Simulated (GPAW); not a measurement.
Two runs on HfSeS (1T multilayer).

The cell holds 6 atoms: 2 Hf, 2 S and 2 Se. Its edges and angles: a = 3.618 Å, b = 3.618 Å, c = 20.100 Å, α = 90.0°, β = 90.0°, γ = 120.0°. It derives from HfSeS. Vacuum lies along c.

```xyz
6
Lattice="3.6180 0.0000 0.0000 -1.8090 3.1333 0.0000 0.0000 0.0000 20.1000" Properties=species:S:1:pos:R:3
Hf    0.0000    0.0000    7.2037
S     0.0000    2.0888    8.5952
Se    1.8090    1.0444    5.5917
Hf    0.0000    0.0000   13.0453
S     0.0000    2.0888   14.4317
Se    1.8090    1.0444   11.4308
```

The structure was relaxed with LDA. The runs that relaxed it are not among those shown. Spin-orbit coupling is left out unless a run names it.

The first (GPAW, one-shot HSE06 on LDA, PAW, 9×9×1 mesh, static) moved the gap on the mesh from 0.47 eV to 1.43 eV.

Question: What gap does the second give (GPAW, one-shot Hartree-Fock on LDA, PAW, 9×9×1 mesh, static)?

6.35 eV, that is +4.93 eV from the first. Without screening, exchange opens the gap far too much.

Wall times in the study that this comes from, which may hold more runs than are used here (GPAW, HfSeS, 6 atoms, cutoff 450 eV):

| run | level | k-mesh | hardware | wall time |
| --- | --- | --- | --- | --- |
| SCF | LDA | 12×12×1 | 8 MPI ranks of Arm Neoverse V1, shared host | 27 s |
| hybrid levels | HSE06 on LDA | 9×9×1 | 8 MPI ranks of Arm Neoverse V1, overloaded host | 22 s |
| hybrid levels | Hartree-Fock on LDA | 9×9×1 | 8 MPI ranks of Arm Neoverse V1, overloaded host | 28 s |

Each time is that of one step. Some steps read the files of earlier runs, which need not all be listed here.

[Paths, hosts, dates, memory and timing lines, banners, echoed tables and standing remarks are left out of the program output.]

[Logs are printed without paths, hosts, clocks, repeated set-up lines and the standing remarks that a program may print on its own settings, such as how far it seeks lower states.]

[Runs of the session that timed out or met a known fault of the program may be left out.]

[Hosts, paths, dates, database ids (printed as entryN), source tags and the programs' standing remarks are cut or masked in the printed files.]
